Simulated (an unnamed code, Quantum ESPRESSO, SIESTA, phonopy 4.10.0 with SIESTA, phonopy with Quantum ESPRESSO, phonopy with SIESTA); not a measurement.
# K3Ti (Fm-3m): modes at Γ in several programs, part 2 of 2

Is this structure of K3Ti (Fm-3m) stable at the zone centre, and do the programs agree?

Quantum ESPRESSO 7.5; DFT PBE, scalar-relativistic, plane waves, JTH PAW pseudopotentials (first level; the others are named where they enter).

So far, highest optical zone-centre mode (no LO-TO term) (cm⁻¹): step 5 (force constants by phonopy, Quantum ESPRESSO PBE (own cell)) 99.9.

The structure was built from a prototype and need not be the compound's stable phase.

## 7. Forces on displaced atoms, SIESTA PBE DZP (own cell)

Level of this step: DFT PBE, numerical atomic orbitals (DZP), PseudoDojo norm-conserving pseudopotentials converted to PSML (SIESTA).

The input, forces.py:

```python
import os
import numpy as np
from ase.io import read, write
from ase.units import Rydberg
from ase.calculators.siesta import Siesta
from ase.calculators.siesta.parameters import Species
from glob import glob

def calculator(label):
    return Siesta(label='siesta', directory=label, command='mpirun -n 4 siesta < PREFIX.fdf > PREFIX.out', xc='PBE', basis_set='DZP',
                  energy_shift=0.02 * Rydberg, mesh_cutoff=800 * Rydberg, spin='non-polarized', pseudo_path=os.path.abspath('pseudo'), symlink_pseudos=True,
                  species=[Species(symbol=e, basis_set='DZP', pseudopotential=e + '.psml') for e in ['Ti', 'K']],
                  fdf_arguments={'kgrid.MonkhorstPack': ['8 0 0 0.0', '0 8 0 0.0', '0 0 8 0.0'], 'SCF.DM.Tolerance': 1e-6, 'MaxSCFIterations': 200, 'SCF.MustConverge': True,
                                 'ElectronicTemperature': '0.1 eV', 'SCF.Mixer.Weight': 0.2, 'SCF.Mixer.History': 8, 'Diag.ParallelOverK': True,
                                 'Grid.CellSampling': ['0.5 0.5 0.0', '0.5 0.0 0.5', '0.0 0.5 0.5']})

forces = []
for name in sorted(glob('POSCAR-*')):
    atoms = read(name, format='vasp')
    atoms.calc = calculator(name.replace('POSCAR', 'disp'))
    forces.append(atoms.get_forces())
    print(name, 'energy', round(atoms.get_potential_energy(), 6), 'eV  largest force', round(float(abs(forces[-1]).max()), 5), 'eV/A', flush=True)
np.save('forces.npy', np.array(forces))
```

The input, POSCAR:

```
Ti K 
 1.0000000000000000
    -4.6957264999999984    0.0000000000000000    4.6957264999999984
     0.0000000000000000    4.6957264999999984    4.6957264999999984
    -4.6957264999999984    4.6957264999999984    0.0000000000000000
 Ti  K  
   1   3
Direct
 -0.0000000000000000  0.0000000000000000 -0.0000000000000000
  0.5000000000000000  0.5000000000000000  0.5000000000000000
  0.7500000000000000  0.7500000000000000  0.7500000000000000
  0.2500000000000000  0.2500000000000000  0.2500000000000000
```

The input, displace.py:

```python
import phonopy
from phonopy.interface.calculator import read_crystal_structure, write_supercells_with_displacements

cell, info = read_crystal_structure('POSCAR', interface_mode='vasp')
ph = phonopy.Phonopy(cell, supercell_matrix=[1, 1, 1], primitive_matrix='P')
ph.generate_displacements(distance=0.01)
write_supercells_with_displacements('vasp', ph.supercell, ph.supercells_with_displacements)
ph.save('phonopy_disp.yaml')
print(len(ph.supercells_with_displacements), 'displaced supercells of', len(ph.supercell), 'atoms')
```

The run is started by

```bash
> python displace.py
> python forces.py
```

The log of the run:

```text
POSCAR-001 energy -4058.310093 eV  largest force 0.00948 eV/A
POSCAR-002 energy -4058.310121 eV  largest force 0.00583 eV/A
POSCAR-003 energy -4058.310096 eV  largest force 0.00974 eV/A
```

Worked out from the results:

```yaml
net_force_left_over_by_displaced_cell: 4.50e-4, 1.20e-4, 2.00e-5 eV/Å
```

The largest force components lie between 0.0058 and 0.0097 eV/Å.

## 8. Force constants by phonopy, SIESTA PBE DZP (own cell)

The input, phonons.py:

```python
import numpy as np
import phonopy

ph = phonopy.load('phonopy_disp.yaml', produce_fc=False, is_nac=False)
f = np.load('forces.npy')
ph.forces = f - f.mean(axis=1, keepdims=True)
ph.produce_force_constants()
ph.symmetrize_force_constants()
ph.run_qpoints([[0, 0, 0]])
print('THz', np.round(ph.qpoints.frequencies[0], 3))
ph.set_irreps([0, 0, 0], degeneracy_tolerance=0.05)
ph.show_irreps()
```

The run is started by

```bash
> python phonons.py
```

The log of the run:

```text
THz [-0.     0.     0.     2.409  2.409  2.409  3.265  3.265  3.265  3.566
  3.566  3.566]

-------------------------------
  Irreducible representations
-------------------------------
q-point: [0. 0. 0.]
Point group: m-3m
Point group at q-point: m-3m

Original rotation matrices:

     1         2         3         4         5         6
 --------  --------  --------  --------  --------  --------
  1  0  0  -1  0  0   1  1  1  -1 -1 -1   0  1  0   0 -1  0
  0  1  0   0 -1  0   0  0 -1   0  0  1   1  0  0  -1  0  0
  0  0  1   0  0 -1  -1  0  0   1  0  0  -1 -1 -1   1  1  1

     7         8         9        10        11        12
 --------  --------  --------  --------  --------  --------
  0  0 -1   0  0  1   0  0  1   0  0 -1  -1  0  0   1  0  0
  1  1  1  -1 -1 -1  -1 -1 -1   1  1  1   0 -1  0   0  1  0
  0 -1  0   0  1  0   1  0  0  -1  0  0   1  1  1  -1 -1 -1

    13        14        15        16        17        18
 --------  --------  --------  --------  --------  --------
 -1 -1 -1   1  1  1   0 -1  0   0  1  0   0  0  1   0  0 -1
  0  0  1   0  0 -1  -1  0  0   1  0  0   0  1  0   0 -1  0
  0  1  0   0 -1  0   0  0 -1   0  0  1  -1 -1 -1   1  1  1

    19        20        21        22        23        24
 --------  --------  --------  --------  --------  --------
 -1  0  0   1  0  0  -1 -1 -1   1  1  1   0 -1  0   0  1  0
  0  0 -1   0  0  1   1  0  0  -1  0  0   1  1  1  -1 -1 -1
  0 -1  0   0  1  0   0  0  1   0  0 -1  -1  0  0   1  0  0

    25        26        27        28        29        30
 --------  --------  --------  --------  --------  --------
  1  0  0  -1  0  0   1  1  1  -1 -1 -1   0  1  0   0 -1  0
 -1 -1 -1   1  1  1   0 -1  0   0  1  0   0  0  1   0  0 -1
  0  1  0   0 -1  0   0  0 -1   0  0  1   1  0  0  -1  0  0

    31        32        33        34        35        36
 --------  --------  --------  --------  --------  --------
  0  0 -1   0  0  1  -1 -1 -1   1  1  1   0 -1  0   0  1  0
[...]
37        38        39        40        41        42
 --------  --------  --------  --------  --------  --------
[...]
43        44        45        46        47        48
 --------  --------  --------  --------  --------  --------
[...]
Transformation matrix:

-0.500  0.000 -0.500
 0.000  0.500  0.500
 0.500  0.500  0.000

Rotation matrices after transformation matrix:

     E         i        C4        S4       C4^2       sgh
 --------  --------  --------  --------  --------  --------
[...]
C4        S4       C4^2       sgh       C2        sgd
 --------  --------  --------  --------  --------  --------
[...]
C4^2       sgh       C2        sgd       C3        S6
 --------  --------  --------  --------  --------  --------
[...]
C2        sgd       C3        S6        C4        S4
 --------  --------  --------  --------  --------  --------
[...]
C3        S6        C2        sgd       C3        S6
 --------  --------  --------  --------  --------  --------
[...]
C4        S4        C3        S6        C4        S4
 --------  --------  --------  --------  --------  --------
[...]
0  1  0   0 -1  0   0  0  1   0  0 -1   0  0  1   0  0 -1
  1  0  0  -1  0  0   1  0  0  -1  0  0   0 -1  0   0  1  0

    C3        S6        C2        sgd       C3        S6
 --------  --------  --------  --------  --------  --------
  0 -1  0   0  1  0  -1  0  0   1  0  0   0 -1  0   0  1  0
  0  0  1   0  0 -1   0  0  1   0  0 -1   0  0 -1   0  0  1
 -1  0  0   1  0  0   0  1  0   0 -1  0   1  0  0  -1  0  0

    C2        sgd       C3        S6        C4        S4
 --------  --------  --------  --------  --------  --------
 -1  0  0   1  0  0   0  1  0   0 -1  0   1  0  0  -1  0  0
  0  0 -1   0  0  1   0  0 -1   0  0  1   0  0 -1   0  0  1
  0 -1  0   0  1  0  -1  0  0   1  0  0   0  1  0   0 -1  0

Character table:

  1 (  -0.000): T1u
    ( 3,   0.0) ( 3, 180.0) ( 1,   0.0) ( 1, 180.0) ( 1, 180.0) ( 1,   0.0)
    ( 1,   0.0) ( 1, 180.0) ( 1, 180.0) ( 1,   0.0) ( 1, 180.0) ( 1,   0.0)
    ( 1, 180.0) ( 1,   0.0) ( 1, 180.0) ( 1,   0.0) ( 0,   0.0) ( 0,   0.0)
    ( 1, 180.0) ( 1,   0.0) ( 0,   0.0) ( 0,   0.0) ( 1,   0.0) ( 1, 180.0)
    ( 0,   0.0) ( 0,   0.0) ( 1, 180.0) ( 1,   0.0) ( 0,   0.0) ( 0,   0.0)
    ( 1,   0.0) ( 1, 180.0) ( 0,   0.0) ( 0,   0.0) ( 1,   0.0) ( 1, 180.0)
    ( 0,   0.0) ( 0,   0.0) ( 1, 180.0) ( 1,   0.0) ( 0,   0.0) ( 0,   0.0)
    ( 1, 180.0) ( 1,   0.0) ( 0,   0.0) ( 0,   0.0) ( 1,   0.0) ( 1, 180.0)

  4 (   2.409): T1u
    ( 3,   0.0) ( 3, 180.0) ( 1,   0.0) ( 1, 180.0) ( 1, 180.0) ( 1,   0.0)
    ( 1,   0.0) ( 1, 180.0) ( 1, 180.0) ( 1,   0.0) ( 1, 180.0) ( 1,   0.0)
    ( 1, 180.0) ( 1,   0.0) ( 1, 180.0) ( 1,   0.0) ( 0,   0.0) ( 0,   0.0)
    ( 1, 180.0) ( 1,   0.0) ( 0,   0.0) ( 0,   0.0) ( 1,   0.0) ( 1, 180.0)
    ( 0,   0.0) ( 0,   0.0) ( 1, 180.0) ( 1,   0.0) ( 0,   0.0) ( 0,   0.0)
    ( 1,   0.0) ( 1, 180.0) ( 0,   0.0) ( 0,   0.0) ( 1,   0.0) ( 1, 180.0)
    ( 0,   0.0) ( 0,   0.0) ( 1, 180.0) ( 1,   0.0) ( 0,   0.0) ( 0,   0.0)
    ( 1, 180.0) ( 1,   0.0) ( 0,   0.0) ( 0,   0.0) ( 1,   0.0) ( 1, 180.0)

  7 (   3.265): T2g
[...]
10 (   3.566): T1u
    ( 3,   0.0) ( 3, 180.0) ( 1,   0.0) ( 1, 180.0) ( 1, 180.0) ( 1,   0.0)
    ( 1,   0.0) ( 1, 180.0) ( 1, 180.0) ( 1,   0.0) ( 1, 180.0) ( 1,   0.0)
    ( 1, 180.0) ( 1,   0.0) ( 1, 180.0) ( 1,   0.0) ( 0,   0.0) ( 0,   0.0)
    ( 1, 180.0) ( 1,   0.0) ( 0,   0.0) ( 0,   0.0) ( 1,   0.0) ( 1, 180.0)
    ( 0,   0.0) ( 0,   0.0) ( 1, 180.0) ( 1,   0.0) ( 0,   0.0) ( 0,   0.0)
    ( 1,   0.0) ( 1, 180.0) ( 0,   0.0) ( 0,   0.0) ( 1,   0.0) ( 1, 180.0)
    ( 0,   0.0) ( 0,   0.0) ( 1, 180.0) ( 1,   0.0) ( 0,   0.0) ( 0,   0.0)
    ( 1, 180.0) ( 1,   0.0) ( 0,   0.0) ( 0,   0.0) ( 1,   0.0) ( 1, 180.0)
```

Numbers from this step:

| Quantity | Value |
| --- | --- |
| highest optical zone-centre mode (no LO-TO term) | 119.0 cm⁻¹ |
| lowest optical zone-centre mode | 80.37 cm⁻¹ |

No LO-TO term; unit eigenvectors of the mass-weighted matrix. Modes at Γ, with each element's share of the kinetic energy:

```csv
mode,frequency (cm⁻¹),symmetry,Ti %,K %
1,0.0,T1u,29,71
2,0.0,T1u,29,71
3,0.0,T1u,29,71
4,80.4,T1u,34,66
5,80.4,T1u,34,66
6,80.4,T1u,34,66
7,108.9,T2g,0,100
8,108.9,T2g,0,100
9,108.9,T2g,0,100
10,119.0,T1u,37,63
11,119.0,T1u,37,63
12,119.0,T1u,37,63
```

The highest optical mode goes from 100 cm⁻¹ in the first level to 119 cm⁻¹, in a cell 2.4 % larger, far more than the cell should explain.

## 9. The two compared: Quantum ESPRESSO PBE JTH PAW 40 (own cell) and SIESTA PBE DZP (own cell)

Both runs label their modes, so like is set beside like.

The SIESTA run has an energy shift of 0.02 Ry.

Worked out from the results:

```
root-mean-square difference : 18 cm⁻¹
largest difference          : 20.71 cm⁻¹
```

Optical modes, paired by symmetry label. Frequencies side by side, by row:

```csv
q (reciprocal lattice),mode,Quantum ESPRESSO PBE JTH PAW 40 (own cell) (cm⁻¹),SIESTA PBE DZP (own cell) (cm⁻¹)
0 0 0,4,66.92,80.37
0 0 0,5,66.92,80.37
0 0 0,6,66.92,80.37
0 0 0,7,88.2,108.9
0 0 0,8,88.2,108.9
0 0 0,9,88.2,108.9
0 0 0,10,99.92,119
0 0 0,11,99.92,119
0 0 0,12,99.92,119
```

The largest difference on the solved modes is 20.7 cm⁻¹, 21 % of the first level's highest frequency, on a mode that goes from 88 to 109 cm⁻¹. With one functional a miss of this size is no scatter between programs: it points to the atomic-orbital basis or the pseudopotentials of the second run.

## 10. Forces on displaced atoms, SIESTA PBE SZP

Strictly confined atomic orbitals (SZP) keep the basis small; forces then carry an error of the basis and a ripple from the real-space grid.

This step: DFT PBE, numerical atomic orbitals (SZP), PseudoDojo norm-conserving pseudopotentials converted to PSML (SIESTA 5.4.2).

Changes to forces.py since step 7:

```diff
@@ -9,5 +9,5 @@
 def calculator(label):
-    return Siesta(label='siesta', directory=label, command='mpirun -n 4 siesta < PREFIX.fdf > PREFIX.out', xc='PBE', basis_set='DZP',
-                  energy_shift=0.02 * Rydberg, mesh_cutoff=800 * Rydberg, spin='non-polarized', pseudo_path=os.path.abspath('pseudo'), symlink_pseudos=True,
-                  species=[Species(symbol=e, basis_set='DZP', pseudopotential=e + '.psml') for e in ['Ti', 'K']],
+    return Siesta(label='siesta', directory=label, command='mpirun -n 4 siesta < PREFIX.fdf > PREFIX.out', xc='PBE', basis_set='SZP',
+                  energy_shift=0.002 * Rydberg, mesh_cutoff=800 * Rydberg, spin='non-polarized', pseudo_path=os.path.abspath('pseudo'), symlink_pseudos=True,
+                  species=[Species(symbol=e, basis_set='SZP', pseudopotential=e + '.psml') for e in ['Ti', 'K']],
                   fdf_arguments={'kgrid.MonkhorstPack': ['8 0 0 0.0', '0 8 0 0.0', '0 0 8 0.0'], 'SCF.DM.Tolerance': 1e-6, 'MaxSCFIterations': 200, 'SCF.MustConverge': True,
```

The input, POSCAR:

```
Ti K 
 1.0000000000000000
    -4.6594225000000016    0.0000000000000000    4.6594224999999998
     0.0000000000000000    4.6594225000000016    4.6594224999999989
    -4.6594225000000016    4.6594225000000025    0.0000000000000000
 Ti  K  
   1   3
Direct
 -0.0000000000000000  0.0000000000000000 -0.0000000000000000
  0.5000000000000000  0.4999999999999999  0.5000000000000000
  0.7499999999999999  0.7499999999999999  0.7500000000000001
  0.2500000000000000  0.2500000000000000  0.2500000000000000
```

displace.py is that of step 7.

The run is started by

```bash
> python displace.py
> python forces.py
```

The log of the run:

```text
POSCAR-001 energy -4063.036669 eV  largest force 0.00715 eV/A
POSCAR-002 energy -4063.036679 eV  largest force 0.0062 eV/A
POSCAR-003 energy -4063.036668 eV  largest force 0.00753 eV/A
```

Numbers from this step:

| Item | Value |
| --- | --- |
| net force left over, by displaced cell | 4.00e-5, 2.00e-5, 2.00e-5 eV/Å |

The largest force components lie between 0.0062 and 0.0075 eV/Å.

## 11. From forces to phonons, SIESTA PBE SZP

phonons.py is that of step 8.

The run is started by

```bash
> python phonons.py
```

The log of the run:

```text
THz [-0.     0.     0.     2.429  2.429  2.429  2.833  2.833  2.833  3.166
  3.166  3.166]

-------------------------------
  Irreducible representations
-------------------------------
q-point: [0. 0. 0.]
Point group: m-3m
Point group at q-point: m-3m

Original rotation matrices:

     1         2         3         4         5         6
 --------  --------  --------  --------  --------  --------
  1  0  0  -1  0  0   1  1  1  -1 -1 -1   0  1  0   0 -1  0
  0  1  0   0 -1  0   0  0 -1   0  0  1   1  0  0  -1  0  0
  0  0  1   0  0 -1  -1  0  0   1  0  0  -1 -1 -1   1  1  1

     7         8         9        10        11        12
 --------  --------  --------  --------  --------  --------
[...]
13        14        15        16        17        18
 --------  --------  --------  --------  --------  --------
[...]
37        38        39        40        41        42
[...]
43        44        45        46        47        48
[...]
Transformation matrix:

-0.500  0.000 -0.500
 0.000  0.500  0.500
 0.500  0.500  0.000
[...]
C4^2       sgh       C2        sgd       C3        S6
[...]
C2        sgd       C3        S6        C4        S4
[...]
C3        S6        C2        sgd       C3        S6
[...]
C4        S4        C3        S6        C4        S4
[...]
C3        S6        C2        sgd       C3        S6
 --------  --------  --------  --------  --------  --------
[...]
C2        sgd       C3        S6        C4        S4
 --------  --------  --------  --------  --------  --------
[...]
0  0 -1   0  0  1   0  0 -1   0  0  1   0  0 -1   0  0  1
  0 -1  0   0  1  0  -1  0  0   1  0  0   0  1  0   0 -1  0

Character table:

  1 (   0.000): T1u
    ( 3,   0.0) ( 3, 180.0) ( 1,   0.0) ( 1, 180.0) ( 1, 180.0) ( 1,   0.0)
    ( 1,   0.0) ( 1, 180.0) ( 1, 180.0) ( 1,   0.0) ( 1, 180.0) ( 1,   0.0)
    ( 1, 180.0) ( 1,   0.0) ( 1, 180.0) ( 1,   0.0) ( 0,   0.0) ( 0,   0.0)
[...]
4 (   2.429): T1u
[...]
7 (   2.833): T2g
[...]
10 (   3.166): T1u
[...]
( 0,   0.0) ( 0,   0.0) ( 1, 180.0) ( 1,   0.0) ( 0,   0.0) ( 0,   0.0)
    ( 1, 180.0) ( 1,   0.0) ( 0,   0.0) ( 0,   0.0) ( 1,   0.0) ( 1, 180.0)
```

Numbers from this step:

| Quantity | Value |
| --- | --- |
| highest optical zone-centre mode (no LO-TO term) | 105.6 cm⁻¹ |
| lowest optical zone-centre mode | 81.03 cm⁻¹ |

No LO-TO term; unit eigenvectors of the mass-weighted matrix. The modes at Γ (shares of kinetic energy by element, %):

```csv
mode,frequency (cm⁻¹),symmetry,Ti %,K %
1,0.0,T1u,29,71
2,0.0,T1u,29,71
3,0.0,T1u,29,71
4,81.0,T1u,47,53
5,81.0,T1u,47,53
6,81.0,T1u,47,53
7,94.5,T2g,0,100
8,94.5,T2g,0,100
9,94.5,T2g,0,100
10,105.6,T1u,24,76
11,105.6,T1u,24,76
12,105.6,T1u,24,76
```

Displacements in mode 5 (81.0 cm⁻¹), the largest set to 1:
```
Ti1  0.00 -0.86  0.25
K2   0.00  1.00 -0.30
K3   0.00  0.02 -0.01
K4   0.00  0.02 -0.01
```

Displacements in mode 9 (94.5 cm⁻¹), the largest set to 1:
```
Ti1  0.00  0.00  0.00
K2   0.00  0.00  0.00
K3   0.02  1.00 -0.88
K4  -0.02 -1.00  0.88
```

The highest optical mode goes from 100 cm⁻¹ in the first level to 106 cm⁻¹ in the same cell.

## 12. Side by side: Quantum ESPRESSO PBE JTH PAW 40 (own cell) and SIESTA PBE SZP

The SIESTA run has an energy shift of 0.002 Ry.

Numbers from this step:

```
root-mean-square difference : 9.51 cm⁻¹
largest difference          : 14.11 cm⁻¹
```

Optical modes, paired by symmetry label. Frequencies side by side, by row:

```csv
q (reciprocal lattice),mode,Quantum ESPRESSO PBE JTH PAW 40 (own cell) (cm⁻¹),SIESTA PBE SZP (cm⁻¹)
0 0 0,4,66.92,81.03
0 0 0,5,66.92,81.03
0 0 0,6,66.92,81.03
0 0 0,7,88.2,94.51
0 0 0,8,88.2,94.51
0 0 0,9,88.2,94.51
0 0 0,10,99.92,105.6
0 0 0,11,99.92,105.6
0 0 0,12,99.92,105.6
```

The largest difference on the solved modes is 14.1 cm⁻¹, 14 % of the first level's highest frequency, on a mode that goes from 67 to 81 cm⁻¹. With one functional a miss of this size is no scatter between programs: it points to the atomic-orbital basis or the pseudopotentials of the second run.

## 13. All levels side by side

Results are set side by side.

Optical modes at the zone centre, no LO-TO term. Levels:

```csv
level,volume (Å³/atom),highest (cm⁻¹),median (cm⁻¹),lowest optical (cm⁻¹),imaginary modes
Quantum ESPRESSO PBE JTH PAW 40 (own cell),50.58,99.9,88.2,66.9,0
SIESTA PBE DZP (own cell),51.77,119,108.9,80.4,0
SIESTA PBE SZP,50.58,105.6,94.5,81,0
```

The highest mode spans 99.9 to 119.0 cm⁻¹ over the rows.

## 14. Summary of results

| Property | Result |
| --- | --- |
| space group after relaxation | Fm-3m |
| highest and lowest optical mode, Quantum ESPRESSO PBE JTH PAW 40 (own cell) | 100 and 67 cm⁻¹ |
| highest and lowest optical mode, SIESTA PBE DZP (own cell) | 119 and 80 cm⁻¹ |
| highest and lowest optical mode, SIESTA PBE SZP | 106 and 81 cm⁻¹ |
| highest optical zone-centre mode (no LO-TO term) (first level) | 99.9 cm⁻¹ |

In words: With Quantum ESPRESSO PBE the optical modes of K3Ti at the zone centre run from 67 to 100 cm⁻¹, so it is stable at Γ. In the first level's cell, SIESTA PBE SZP misses Quantum ESPRESSO PBE JTH PAW 40 by 9.5 % of its highest frequency (root mean square). Each in its own relaxed cell, SIESTA PBE DZP misses Quantum ESPRESSO PBE JTH PAW 40 by 18 % of its highest frequency (root mean square). SIESTA PBE DZP (own cell) and SIESTA PBE SZP stand 11 % apart by the same measure. No row of the table has an imaginary mode at the zone centre; other wavevectors were not solved. These are harmonic frequencies at zero temperature: anharmonic shifts and linewidths and thermal expansion are left out. In a metal the frequencies hang on the k mesh and the smearing, most of all near Kohn anomalies. The runs are without spin polarisation, although the cell has an odd electron count or an open d or f shell, so a magnetic state was not tested. The structure is a hypothetical one, built on a prototype. The electrons are smeared by 0.1 eV in the forces, which acts like an electron temperature; in a metal or semimetal, modes can move by several per cent with it and with the k mesh.

[Host names and launcher messages were left out of these logs when they were recorded.]

[Logs are printed without paths, hosts, clocks, repeated set-up lines and the standing remarks that a program may print on its own settings, such as how far it seeks lower states.]

[Hosts, paths, dates, database ids (printed as entryN), source tags and the programs' standing remarks are cut or masked in the printed files.]
